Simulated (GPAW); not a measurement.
# Pt chain with an Au atom on top of one atom: current against bias, fitted and tested on a withheld row

System: Pt chain with an Au atom on top of one atom, 17 Pt and 1 Au in the cell. Cell as run: a = 9.000, b = 9.000, c = 40.800 Å, angles 90.0, 90.0, 90.0°, 18 atoms. From the study “Ballistic transport through a Pt chain with an Au atom on top of one atom, from relaxation to T(E)”.

Method: GPAW LCAO, PAW setups; relaxation of the junction within the symmetry of its start, lead ends held; GPAW LCAO, PAW setups; Landauer transmission from Green's functions with principal layers (ASE), zero bias (GPAW 26.7.0). Settings shared by all rows: DZP basis, PBE, grid spacing 0.2 Å, smearing width 0.1 eV, energies (-2, 2, 0.025) eV, broadening 0.0001 eV, 1×1×2 SCF mesh, 10 k-points along the leads, period 12 Å, temperature 300 K. The leads kept an estimated spacing and the cell its length, so the junction may be under some tension or compression. The geometry comes from the orbital basis, which tends to overbind, and kept the symmetry of the start, so a structure of lower symmetry may lie lower. The run had no spin polarisation, so a magnetic state, which chains and small molecules with open shells often have, wasn't tested. Spin-orbit coupling is left out, which matters for the heavy atoms here. The currents use the zero-bias T(E) throughout, which holds only while the bias is small against the distance to the nearest feature.

Current through one cell, from the zero-bias transmission. not self-consistent under bias; the bias window is split evenly.

Computed values, one withheld:

```tsv
bias (V)	current (μA)
0.1	15.9
0.2	31.8
0.5	74.7
1	?
1.5	233.6
2	305.2
```

Q: What current should the row at bias = 1 V hold? Fit a suitable law to the other rows.

**Law.** With a transmission fixed at zero bias and a window split evenly, the current is odd in the bias: the first term is the conductance and the next ones follow the change of the transmission across the window. In symbols, I = c1 V + c3 V³ + c5 V⁵, with current in μA.

**Fit.** Least squares on 5 rows gives c1 = 150.285, c3 = 4.7409 and c5 = -1.0401.

```tsv
bias (V)	computed	fit	computed − fit
0.1	15.9	15.03	0.87
0.2	31.8	30.09	1.71
0.5	74.7	75.70	-1.00
1.5	233.6	233.53	0.07
2	305.2	305.21	-0.01
```

In this fit the linear term is a conductance of 1.94 G₀ (G₀ = 77.48 μS).

**Prediction.** At bias = 1 V the law predicts 153.99 μA. The computed value is 150.2 μA, 3.79 below the prediction (2.5 % of it). The row lies between fitted rows, so this is an interpolation. The miss is 3.9 times the rms residual of the fit, 0.97.

The run (GPAW, transmission, PBE, LCAO, Pt17Au, 18 atoms, k-mesh 1×1×2, basis dzp, transverse mesh 1×1) took 5.2 min on 1 thread of Arm Neoverse V1, shared host.

[Logs are printed without paths, hosts, clocks, repeated set-up lines and the standing remarks that a program may print on its own settings, such as how far it seeks lower states.]

[Hosts, paths, dates, database ids (printed as entryN), source tags and the programs' standing remarks are cut or masked in the printed files.]
